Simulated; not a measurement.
# The Bi2Te3 quintuple layer monolayer under a gate

Wanted: Fermi level and gate voltage of the Bi2Te3 quintuple layer monolayer as it is charged.

Calculated with an electronic-structure code; plane-wave DFT, PBE-D3(BJ), built-in PAW.

## Step 1: The structure

The cell holds 5 atoms: 3 Te and 2 Bi. Cell: a = 4.440 Å, b = 4.440 Å, c = 45.400 Å, α = 90.0°, β = 90.0°, γ = 120.0°. Vacuum lies along c.

## Step 2: Relaxing the slab

The starting cell is a guess, so the in-plane lattice and the atoms are relaxed first, with the slab cut off from its images along the normal.

input.yaml reads:

```yaml
crystal:
  lattice:
    - [4.44, 0.0, 0.0]
    - [-2.22, 3.8451527928, 0.0]
    - [0.0, 0.0, 45.4000000022]
  atoms:
    - { symbol: Te, position: [0.3333333333, 0.6666666667, 0.4207048458] }
    - { symbol: Bi, position: [0.6666666667, 0.3333333333, 0.4570484581] }
    - { symbol: Te, position: [0.0, 0.0, 0.5] }
    - { symbol: Bi, position: [0.3333333333, 0.6666666667, 0.5429515419] }
    - { symbol: Te, position: [0.6666666667, 0.3333333333, 0.5792951542] }
  periodic: [true, true, false]
kpoints:
  mp_grid: { grid: [12, 12, 1] }
hamiltonian:
  xc: pbe
  dispersion: d3bj
scf:
  occupations: { method: fermi_dirac, width: 0.05 }
  convergence: { dr2_threshold: 1.0e-09 }
relax:
  f_tol: 0.004
  max_steps: 90
  cell: {}
output:
  write_potential: true
  write_density: true
  volumetric_format: npy
```

The run is started by

```console
> dft run input.yaml --threads 4 --pin off --max-ram 16384MiB --backend cpu --events-out ev --progress --plain --runs-dir out
```

Numbers of over 12 decimals in the logs are rounded to 6 here.

Output:

```text
Warning: relax.cell: scf.convergence.dr2_threshold = 1e-9 eV is looser than the 1.69010275792e-10 eV advised for a relaxation that steers and ends on the stress (1e-10 eV for each atom of the cell: 5, times the square of relax.cell.stress_2d_tol = 0.05 N/m over 17.2 Å (the atoms' height at the walk's start and 5 Å past either face), 2.907e-2 GPa, over a crystal's default 0.05). What an SCF threshold leaves in a stress goes as its square root, and in the free energy as the threshold itself, and one threshold admits the most on a small cell: [figures from the program's tests cut] Set scf.convergence.dr2_threshold to 1.69010275792e-10 eV or tighter. [rest of the remark cut]
Engine: dft, aarch64-unknown-linux-gnu
Pseudopotentials: kind: paw
Pseudopotential: Te, paw, valence charge 16, recommended cutoff 420 eV (normal), Te.paw
Pseudopotential: Bi, paw, valence charge 15, recommended cutoff 420 eV (normal), Bi.paw
Functional definition: PBE
  parameter kappa = 0.804
  parameter beta = 0.066725
  exchange = pbe_x(kappa = kappa, mu = beta*pi^2/3)
  correlation = pbe_c(beta = beta)
Crystal: 5 atoms, lattice volume = 775.091 Å³
Basis set: ecut = 420 eV, 15253 PW (Γ), exchange–correlation on 60×60×640 points (8 copies of the dense FFT grid, shifted against one another)
Bands: 47, of which v1, the nominal top of the filled ones, is band 39 counted from 1 (38 counted from 0)
Symmetry: 12 space group operations
Space group: P-3m1 (ITA 164), of the structure as read, at distance tolerance 9.2e-5 Å
k-points: 19 of 144
Non-local potential: Te, projectors of the file, l = 0: 2, l = 1: 2, l = 2: 2, l = 3: 2
Non-local potential: Bi, projectors of the file, l = 0: 2, l = 1: 2, l = 2: 2, l = 3: 2
PAW form: soft (Blöchl's): semilocal exchange-correlation on the pseudo side does not see the compensation charge
PAW one-centre angular grid: Te, 590 points (default); XC on 64 Gauss nodes
PAW one-centre angular grid: Bi, 590 points (default); XC on 64 Gauss nodes
Initial density: superposition of atomic densities (neutral atoms: chi_scale 0, normalization atom), corrected by the library's trained network
Initial wavefunctions: pseudopotential atomic-orbital guess
Functional: x = pbe(κ = 0.804, μ = 0.219515), c = pbe(β = 0.066725)
SCF iter   1: F=—  HF=-45735.836086 eV  |F-HF|=—  |Δ(HF+E_count)|=         —  Δρ=8.07e-4  dr2=6.33e-2  ethr=1.77e-3  ⟨swp⟩=20.0  Hψ=6012  notcnv=0  defer=3
preconditioner: auto → Resta (q_TF=auto, 1.861 Å⁻¹)  ε∞=1.7  [insulator: Δε(μ)=0.772 eV  Ē_g=8.364 eV  σ=0.050 eV  W_gap=1.00  n_scr=104 (ndim 8)  ℏωp=7.1 eV  f_vac=0.755  D(μ)=0.00/eV (n_scr^D=0)  ε∞_Penn≈1.7  vacuum switching on, ρ_ref=5.1e-3 e/Å³]
SCF iter   2: F=—  HF=-45735.855078 eV  |F-HF|=—  |Δ(HF+E_count)|=   1.90e-2  Δρ=1.51e-3  dr2=2.18e-1  ethr=8.11e-5  ⟨swp⟩=5.2  Hψ=2343  notcnv=0  defer=24
SCF iter   3: F=—  HF=-45735.832236 eV  |F-HF|=—  |Δ(HF+E_count)|=   2.28e-2  Δρ=2.09e-4  dr2=4.49e-4  ethr=8.11e-5  ⟨swp⟩=3.6  Hψ=1271  notcnv=0  defer=24
SCF iter   4: F=—  HF=-45735.833053 eV  |F-HF|=—  |Δ(HF+E_count)|=   8.16e-4  Δρ=1.02e-4  dr2=9.46e-5  ethr=5.76e-7  ⟨swp⟩=3.7  Hψ=1985  notcnv=0  defer=24
SCF iter   5: F=—  HF=-45735.833206 eV  |F-HF|=—  |Δ(HF+E_count)|=   1.54e-4  Δρ=4.18e-5  dr2=1.12e-5  ethr=1.21e-7  ⟨swp⟩=2.8  Hψ=1551  notcnv=0  defer=24
SCF iter   6: F=—  HF=-45735.833240 eV  |F-HF|=—  |Δ(HF+E_count)|=   3.35e-5  Δρ=8.57e-6  dr2=1.16e-6  ethr=1.44e-8  ⟨swp⟩=3.0  Hψ=1730  notcnv=0  defer=24
SCF iter   7: F=—  HF=-45735.833395 eV  |F-HF|=—  |Δ(HF+E_count)|=   1.55e-4  Δρ=2.51e-6  dr2=7.35e-8  ethr=1.49e-9  ⟨swp⟩=3.3  Hψ=1995  notcnv=0  defer=24
SCF iter   8: F=—  HF=-45735.833395 eV  |F-HF|=—  |Δ(HF+E_count)|=   1.36e-7  Δρ=7.86e-7  dr2=6.25e-9  ethr=9.43e-11  ⟨swp⟩=2.9  Hψ=1770  notcnv=0  defer=24
SCF iter   9: F=-45735.833395 eV  HF=-45735.833395 eV  |F-HF|=1.85e-9  |Δ(HF+E_count)|=   1.49e-8  Δρ=2.03e-7  dr2=4.08e-10  ethr=1.28e-12  ⟨swp⟩=12.8  Hψ=7242  notcnv=0
SCF 1 converged in 9 iterations: F = -45735.833395 eV  dr2 = 4.08e-10
  greatest PAW one-centre occupation: 0.998 electrons in one spin orbital (limit 2), on the Te atom at site 4 (counted from 0), in its partial waves of l = 2
relax step   1: F+E_penalty+E_count = -45735.83339470 eV  Δ(F+E_penalty+E_count) = +0.000e0 eV  max|allowed force component| = 2.955e-1 eV/Å  Δτ_max = 0.0000 Å  P = -0.192 N/m  Ω = 775.091 Å³  fix = [c, alpha, beta]  reactions: c +0.000 N/m  (9 SCF iters, accepted)
Crystal: 5 atoms, lattice volume = 762.653 Å³
Basis set: ecut = 420 eV, 15037 PW (Γ), exchange–correlation on 60×60×640 points (8 copies of the dense FFT grid, shifted against one another)
Initial density: handed on by an earlier stage of this run
Initial wavefunctions: those handed on with the density
iter 1 solved again at ethr=3.57e-5 eV; its pass at ethr=3.10e-3 eV (dr2=2.79e-2 eV) is discarded
SCF iter   1: F=—  HF=-45735.871264 eV  |F-HF|=—  |Δ(HF+E_count)|=         —  Δρ=2.23e-3  dr2=2.79e-2  ethr=3.57e-5  ⟨swp⟩=3.5  Hψ=6267  notcnv=0  defer=1
preconditioner: auto → Resta (q_TF=auto, 1.866 Å⁻¹)  ε∞=1.8  [insulator: Δε(μ)=1.019 eV  Ē_g=8.215 eV  σ=0.050 eV  W_gap=1.00  n_scr=104 (ndim 8)  ℏωp=7.1 eV  f_vac=0.746  D(μ)=0.00/eV (n_scr^D=0)  ε∞_Penn≈1.8  vacuum switching on, ρ_ref=4.9e-3 e/Å³]
SCF iter   2: F=—  HF=-45735.869975 eV  |F-HF|=—  |Δ(HF+E_count)|=   1.29e-3  Δρ=1.21e-3  dr2=1.35e-2  ethr=3.57e-5  ⟨swp⟩=2.8  Hψ=1473  notcnv=0
SCF iter   3: F=—  HF=-45735.874148 eV  |F-HF|=—  |Δ(HF+E_count)|=   4.17e-3  Δρ=7.29e-4  dr2=4.26e-2  ethr=1.73e-5  ⟨swp⟩=3.5  Hψ=1656  notcnv=0  defer=1  recentre
SCF iter   4: F=—  HF=-45735.870262 eV  |F-HF|=—  |Δ(HF+E_count)|=   3.89e-3  Δρ=2.25e-4  dr2=4.86e-4  ethr=1.73e-5  ⟨swp⟩=2.5  Hψ=1248  notcnv=0
SCF iter   5: F=—  HF=-45735.870374 eV  |F-HF|=—  |Δ(HF+E_count)|=   1.12e-4  Δρ=7.66e-5  dr2=3.63e-5  ethr=6.23e-7  ⟨swp⟩=2.9  Hψ=1653  notcnv=0
SCF iter   6: F=—  HF=-45735.870408 eV  |F-HF|=—  |Δ(HF+E_count)|=   3.38e-5  Δρ=1.56e-5  dr2=1.73e-6  ethr=4.65e-8  ⟨swp⟩=2.7  Hψ=1720  notcnv=0
SCF iter   7: F=—  HF=-45735.870563 eV  |F-HF|=—  |Δ(HF+E_count)|=   1.55e-4  Δρ=5.78e-6  dr2=1.39e-7  ethr=2.22e-9  ⟨swp⟩=3.7  Hψ=2004  notcnv=0
SCF iter   8: F=—  HF=-45735.870563 eV  |F-HF|=—  |Δ(HF+E_count)|=   2.07e-7  Δρ=8.89e-7  dr2=6.03e-9  ethr=1.79e-10  ⟨swp⟩=2.7  Hψ=1659  notcnv=0
SCF iter   9: F=-45735.870563 eV  HF=-45735.870563 eV  |F-HF|=3.35e-10  |Δ(HF+E_count)|=   8.39e-9  Δρ=1.98e-7  dr2=2.68e-10  ethr=1.28e-12  ⟨swp⟩=12.8  Hψ=7032  notcnv=0
SCF 2 converged in 9 iterations: F = -45735.870563 eV  dr2 = 2.68e-10
[...]
SCF iter   4: F=—  HF=-45735.886205 eV  |F-HF|=—  |Δ(HF+E_count)|=   2.28e-5  Δρ=5.81e-5  dr2=3.51e-5  ethr=5.16e-7  ⟨swp⟩=1.9  Hψ=1068  notcnv=0
SCF iter   5: F=—  HF=-45735.886246 eV  |F-HF|=—  |Δ(HF+E_count)|=   4.14e-5  Δρ=1.24e-5  dr2=1.13e-6  ethr=4.49e-8  ⟨swp⟩=2.4  Hψ=1283  notcnv=0
SCF iter   6: F=—  HF=-45735.886396 eV  |F-HF|=—  |Δ(HF+E_count)|=   1.50e-4  Δρ=2.37e-6  dr2=3.24e-8  ethr=1.45e-9  ⟨swp⟩=3.1  Hψ=1740  notcnv=0
SCF iter   7: F=—  HF=-45735.886396 eV  |F-HF|=—  |Δ(HF+E_count)|=   3.73e-8  Δρ=6.33e-7  dr2=3.57e-9  ethr=4.15e-11  ⟨swp⟩=3.1  Hψ=1842  notcnv=0
SCF iter   8: F=-45735.886396 eV  HF=-45735.886396 eV  |F-HF|=3.71e-10  |Δ(HF+E_count)|=   3.84e-9  Δρ=1.73e-7  dr2=2.71e-10  ethr=1.28e-12  ⟨swp⟩=11.9  Hψ=6774  notcnv=0
SCF 3 converged in 8 iterations: F = -45735.886396 eV  dr2 = 2.71e-10
relax step   3: F+E_penalty+E_count = -45735.88639585 eV  Δ(F+E_penalty+E_count) = -1.583e-2 eV  max|allowed force component| = 4.438e-2 eV/Å  Δτ_max = 0.0275 Å  P = -0.583 N/m  Ω = 755.479 Å³  energy of the carried Pulay correction = +7.677e-4 eV  fix = [c, alpha, beta]  reactions: c -0.000 N/m  (8 SCF iters, accepted)
[...]
relax step   4: F+E_penalty+E_count = -45735.89040007 eV  Δ(F+E_penalty+E_count) = -4.004e-3 eV  max|allowed force component| = 1.289e-2 eV/Å  Δτ_max = 0.0111 Å  P = -0.019 N/m  Ω = 746.436 Å³  energy of the carried Pulay correction = +1.128e-3 eV  fix = [c, alpha, beta]  reactions: c -0.000 N/m  (7 SCF iters, accepted)
[...]
relax step   5: F+E_penalty+E_count = -45735.89053849 eV  Δ(F+E_penalty+E_count) = -1.384e-4 eV  max|allowed force component| = 2.001e-3 eV/Å  Δτ_max = 0.0064 Å  P = +0.003 N/m  Ω = 745.225 Å³  energy of the carried Pulay correction = +1.177e-3 eV  fix = [c, alpha, beta]  reactions: c +0.000 N/m  (7 SCF iters, accepted)
Initial wavefunctions: pseudopotential atomic-orbital guess (no wavefunctions were taken with the density)
iter 1 solved again at ethr=2.38e-6 eV; its pass at ethr=3.10e-3 eV (dr2=1.86e-3 eV) is discarded
SCF iter   1: F=—  HF=-45735.889186 eV  |F-HF|=—  |Δ(HF+E_count)|=         —  Δρ=2.19e-5  dr2=6.44e-7  ethr=2.38e-6  ⟨swp⟩=5.0  Hψ=8623  notcnv=0
eigensolver tolerance schedule: the retry pair's looser diagonalisation over-reported the residual by 2881.34 of it (diagonalisation noise at an unbounded share of the residual, at the tolerance the schedule requests for it); recorded, not acted on — ethr = c·dr2/N_el stays at c = 1.0e-1
preconditioner: auto → Resta (q_TF=auto, 1.873 Å⁻¹)  ε∞=1.7  [insulator: Δε(μ)=1.069 eV  Ē_g=8.315 eV  σ=0.050 eV  W_gap=1.00  n_scr=104 (ndim 8)  ℏωp=7.2 eV  f_vac=0.747  D(μ)=0.00/eV (n_scr^D=0)  ε∞_Penn≈1.7  vacuum switching on, ρ_ref=5.0e-3 e/Å³]
SCF iter   2: F=—  HF=-45735.889374 eV  |F-HF|=—  |Δ(HF+E_count)|=   1.88e-4  Δρ=1.01e-5  dr2=1.31e-7  ethr=8.26e-10  ⟨swp⟩=5.5  Hψ=3048  notcnv=0
SCF iter   3: F=—  HF=-45735.889375 eV  |F-HF|=—  |Δ(HF+E_count)|=   2.27e-7  Δρ=2.25e-6  dr2=2.12e-8  ethr=1.69e-10  ⟨swp⟩=3.4  Hψ=1836  notcnv=0
SCF iter   4: F=—  HF=-45735.889375 eV  |F-HF|=—  |Δ(HF+E_count)|=   6.44e-9  Δρ=6.67e-7  dr2=6.73e-9  ethr=2.72e-11  ⟨swp⟩=3.7  Hψ=1790  notcnv=0
SCF iter   5: F=—  HF=-45735.889375 eV  |F-HF|=—  |Δ(HF+E_count)|=   2.20e-9  Δρ=4.45e-7  dr2=1.47e-8  ethr=8.63e-12  ⟨swp⟩=3.2  Hψ=1544  notcnv=0
SCF iter   6: F=—  HF=-45735.889375 eV  |F-HF|=—  |Δ(HF+E_count)|=   1.63e-9  Δρ=1.81e-7  dr2=1.34e-9  ethr=8.63e-12  ⟨swp⟩=1.4  Hψ=935  notcnv=0
SCF iter   7: F=-45735.889375 eV  HF=-45735.889375 eV  |F-HF|=3.64e-10  |Δ(HF+E_count)|=  1.75e-10  Δρ=4.64e-8  dr2=3.15e-11  ethr=1.28e-12  ⟨swp⟩=16.9  Hψ=7085  notcnv=0
SCF 6 converged in 7 iterations: F = -45735.889375 eV  dr2 = 3.15e-11
  greatest PAW one-centre occupation: 0.998 electrons in one spin orbital (limit 2), on the Te atom at site 2 (counted from 0), in its partial waves of l = 2
relax step   6: F+E_penalty+E_count = -45735.88937457 eV  Δ(F+E_penalty+E_count) = +1.164e-3 eV  max|allowed force component| = 2.098e-3 eV/Å  Δτ_max = 0.0000 Å  P = +0.002 N/m  Ω = 745.225 Å³  fix = [c, alpha, beta]  reactions: c +0.000 N/m  stress off target by 2.39e-3 N/m on what of the cell is left free  SCF on the basis re-selected at this cell (its energy is not comparable with the rows above)  (7 SCF iters)
basis re-selected at this cell: Δ(F+E_penalty+E_count) = +1.164e-3 eV, ΔP = -0.001 N/m vs the last step (what re-selecting the basis moved, of the pressure what is left beyond the Pulay correction that the steps carried, after the strain that the cell walked since its last selection, with what the two solves' SCF thresholds leave and, on support functions, any second-order correction that the steps lacked; it is no m [...]
WARN: The output density's exchange-correlation potential varies sharply where the density is thin. Do not read a vacuum level from v_tot or v_xc, or from such a field of the output density. On a cell that repeats whose density bears no net charge and no dipole along the vacuum's axis use v_es (v_loc + v_h of the components); under efield.dipole_correction with no amplitude use v_es + v_field, which holds any externa [...]
SCF converged after 7 iterations
Free energy (F): -45735.889375 eV
Harris-Foulkes:  -45735.889375 eV  (|F-HF|=3.64e-10)
Internal energy: -45735.889372 eV  (E = F + TS)
E sigma→0 (E₀):  -45735.889373 eV
Entropy (-TS):   -0.000002 eV (-0.000 meV/atom)
Fermi energy:    -4.774382 eV
--- Per-component energies (eV) ---
  E_band       = -2087.039463
  E_kinetic    = 1143.718387
  E_local      = -280162.039526  (includes V_loc(G=0)·N_el)
  E_nonlocal   = 192.042739
  E_hartree    = 139526.124767
  E_xc         = -675.987648
  E_vxc        = -601.127206  (∫ρ·V_xc dr)
  E_paw        = -35312.705443  (= ΣΔE_a)
  E_vpaw       = -1711.883053  (= ΣTr[D̂ρ^β])
  E_aug_tail   = -0.001417  (compensation charges beyond the density's cutoff)
  E_ewald      = 129554.740891
  E_disp       = -1.782122  (pairwise vdW)
  E_smearing   = -0.000002  (= −TS)
  E_closure    = 0.000000  (closes the sum)
  Σ components = -45735.889375   (vs F -45735.889375, Δ=0.00e0)
--- Forces (eV/Å), atoms counted from 1 ---
  atom   1  Te    -0.00000000     0.00000000    -0.00209762
  atom   2  Bi     0.00000000    -0.00000000     0.00093257
  atom   3  Te    -0.00000000    -0.00000000     0.00000000
  atom   4  Bi    -0.00000000     0.00000000    -0.00093257
  atom   5  Te     0.00000000    -0.00000000     0.00209762
  max |Σ_I F_I| component: 9.25e-18 eV/Å
--- 2D stress c σ (N/m, compression-positive) ---
        0.002394       0.000000      -0.000000
        0.000000       0.002394      -0.000000
       -0.000000      -0.000000       0.000000
  P = ½ c Tr σ = 0.0024 N/m
--- Band table (eV; the first three rows and the last of 19) ---
  k-point 0: bands = [... 35 lower, -6.1967, -5.8194, -5.6664, -5.6664, -4.3237, -3.7679, -3.7679, -2.9409, ... 4 higher]
  k-point 1: bands = [... 35 lower, -6.2495, -5.7494, -5.6281, -5.3976, -4.0998, -3.6738, -3.6568, -2.9672, ... 4 higher]
  k-point 2: bands = [... 35 lower, -6.5450, -5.7521, -5.6236, -5.4184, -3.8809, -3.4194, -3.3370, -2.5749, ... 4 higher]
  k-point 18: bands = [... 35 lower, -7.6760, -6.5466, -5.8307, -5.8307, -3.4650, -2.7946, -2.7946, -1.5100, ... 4 higher]
  the weakly bound empty levels are not read free of the cell's end (no_gap_told)
--- Relaxed structure (5 steps of the walk, 5 accepted, 1 SCFs on fresh bases) ---
  F+E_penalty+E_count = -45735.88937457 eV   max|allowed force component| = 2.098e-3 eV/Å   (the final SCF, on the basis selected at the relaxed cell)
  cell:  # Å, volume = 745.2253 Å³
    - [4.353620, 0.0, 0]
    - [-2.176810, 3.770346, 0]
    - [0, 0, 45.4000000022]
  atoms:
    - { symbol: Te, position: [0.333333, 0.666667, 0.416646] }
    - { symbol: Bi, position: [0.666667, 0.333333, 0.454921] }
    - { symbol: Te, position: [0, 0, 0.500000] }
    - { symbol: Bi, position: [0.333333, 0.666667, 0.545079] }
    - { symbol: Te, position: [0.666667, 0.333333, 0.583354] }
```

Wall time 69 s (4 threads of Arm Neoverse V1, shared host); peak memory 1.6 GiB; 4.5 min of CPU time.

Step by step:

| step | energy less that of the first step (eV) | largest force component (eV/Å) | volume (Å³) |
| --- | --- | --- | --- |
| 1 | 0.0000 | 0.2955 | 775.09 |
| 2 | -0.0372 | 0.2159 | 762.65 |
| 3 | -0.0530 | 0.0444 | 755.48 |
| 4 | -0.0570 | 0.0129 | 746.44 |
| 5 | -0.0571 | 0.0020 | 745.23 |
| 6* | -0.0560 | 0.0021 | 745.23 |

Relaxation steps marked * repeat the geometry before them on a plane-wave basis chosen anew for their cell, so energy and pressure can jump there.

Forces are held to the 12 operations that the run works with; a distortion that breaks them can't arise in this run.

| cell as run | before | after | change |
| --- | --- | --- | --- |
| a (Å) | 4.440 | 4.354 | -1.9 % |
| b (Å) | 4.440 | 4.354 | -1.9 % |

The atoms that moved most (Å, along periodic axes as changes of fractional coordinates times the final cell, across vacuum about the mean position):

| atom | dx | dy | dz | length |
| --- | --- | --- | --- | --- |
| Te1 | 0.000 | 0.000 | -0.184 | 0.184 |
| Te5 | 0.000 | 0.000 | 0.184 | 0.184 |
| Bi2 | 0.000 | 0.000 | -0.097 | 0.097 |
| Bi4 | 0.000 | 0.000 | 0.097 | 0.097 |

The relaxed structure:

```xyz
5
Lattice="4.3536 0.0000 0.0000 -2.1768 3.7703 0.0000 0.0000 0.0000 45.4000" Properties=species:S:1:pos:R:3
Te    0.0000    2.5136   18.9157
Bi    2.1768    1.2568   20.6534
Te    0.0000    0.0000   22.7000
Bi    0.0000    2.5136   24.7466
Te    2.1768    1.2568   26.4843
```

The lattice constant a goes from 4.440 to 4.354 Å.

(Part 1 of 4 ends here.)

[Logs are printed without paths, hosts, clocks, repeated set-up lines and the standing remarks that a program may print on its own settings, such as how far it seeks lower states.]

[Hosts, paths, dates, database ids (printed as entryN), source tags and the programs' standing remarks are cut or masked in the printed files.]

[Maps of the electrostatic potential energy from the program leave out the sawtooth potential of an applied field or a dipole correction, so their vacuum need not be flat; planar profiles and work functions include it.]
